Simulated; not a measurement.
Records of electronic-structure calculations.

**Relaxing random fluorite-type alloy of CaF2 and CdF2 (96 atoms)**

The cell holds 96 atoms: 12 Ca, 64 F and 20 Cd. Cell: a = 10.835 Å, b = 10.835 Å, c = 10.835 Å, α = 90.0°, β = 90.0°, γ = 90.0°. It derives from CaF2 (fluorite-type) and CdF2, repeated 2×2×2. fluorite-type CaF2, 2 x 2 x 2 conventional cells, 20 of 32 Ca sites given to Cd at random (x = 0.625), lattice by Vegard's rule (a = 5.417 A); every coordinate displaced by a Gaussian of 0.09 A; then relaxed.

- method: Kohn-Sham DFT, PBE, PAW (set soft_2), plane waves
- program: unnamed code
- settings of one run: cutoff 420 eV, 1×1×1 k-mesh, fixed occupations
- cost: 3 runs, 9 min in all on 4 threads of AMD EPYC 7R43, shared host (the runs of this entry)
- notes: One k-point samples the zone, so gaps and level spacings can miss the band edges. The host structure and its lattice constant were typed by rule, without a check against the phase diagram.
- energy change in the relaxation: -83.8 meV/atom
- r.m.s. displacement: 0.152 Å
- largest displacement: 0.296 Å
- free energy per atom: -2486.6679 eV/atom
- density: 5.15 g/cm³
- pressure: 4.096 GPa
- r.m.s. force component: 0.01148 eV/Å
- spacing of highest filled and lowest empty level: 3.975 eV
- wall time of the 3 DFT runs: 9 min

Relaxation lowers the energy by 83.8 meV/atom and moves atoms by 0.15 Å r.m.s. By the final cutoffs 0 of 255 bonded pairs parted and 1 joined. The r.m.s. move is of the size of the random displacements put into the start (0.156 Å r.m.s. in three dimensions). From the first step to the last the energy fell by 8.045 eV, and the largest move was 0.30 Å (F87).

[Hosts, paths, dates, database ids (printed as entryN), source tags and the programs' standing remarks are cut or masked in the printed files.]
